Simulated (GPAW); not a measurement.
Two runs on YSb (honeycomb monolayer).

The cell holds 2 atoms: 1 Y and 1 Sb. Its edges and angles: a = 5.052 Å, b = 5.052 Å, c = 11.400 Å, α = 90.0°, β = 90.0°, γ = 120.0°. Vacuum lies along c.

```xyz
2
Lattice="5.0517 0.0000 0.0000 -2.5258 4.3749 0.0000 0.0000 0.0000 11.4000" Properties=species:S:1:pos:R:3
Y     0.0000    2.9166    5.6969
Sb    2.5258    1.4583    5.7013
```

The structure was relaxed with PBE. The runs that relaxed it are not among those shown. Spin-orbit coupling is left out unless a run names it.

The first (GPAW, one-shot HSE06 on PBE, PAW, 6×6×1 mesh, static) moved the gap on the mesh from 1.68 eV to 2.54 eV.

Question: What gap does the second give (GPAW, G0W0 on PBE, PAW, 6×6×1 mesh, 123 bands, screening to 36 eV, full frequency, Hilbert transform)?

2.81 eV, that is +0.26 eV from the first. The hybrid holds a fixed share of exchange, while G0W0 computes the screening of this system.

These stock PAW sets were not made for GW.

In the G0W0 run levels were corrected at 2 k points alone, so a gap called «on the mesh» is the least over those, and an edge elsewhere would be missed.

Measured cost of this study's runs, whether or not they are used above (GPAW, YSb, 2 atoms, cutoff 450 eV), all on 8 MPI ranks of Arm Neoverse V2, shared host:

| run | level | k-mesh | bands | screening cutoff | frequencies | wall time |
| --- | --- | --- | --- | --- | --- | --- |
| SCF | PBE | 9×9×1 | – | – | – | 5.3 s |
| states at fixed density | PBE | 6×6×1 | 275 | – | – | 68 s |
| G0W0 | PBE | 6×6×1 | 123 | 36 eV | full frequency | 29 s |
| hybrid levels | HSE06 on PBE | 6×6×1 | – | – | – | 2.6 s |

Each time is that of one step. Some steps read the files of earlier runs, which need not all be listed here.

[Paths, hosts, dates, memory and timing lines, banners, echoed tables and standing remarks are left out of the program output.]

[Logs are printed without paths, hosts, clocks, repeated set-up lines and the standing remarks that a program may print on its own settings, such as how far it seeks lower states.]

[Runs of the session that timed out or met a known fault of the program may be left out.]

[Hosts, paths, dates, database ids (printed as entryN), source tags and the programs' standing remarks are cut or masked in the printed files.]
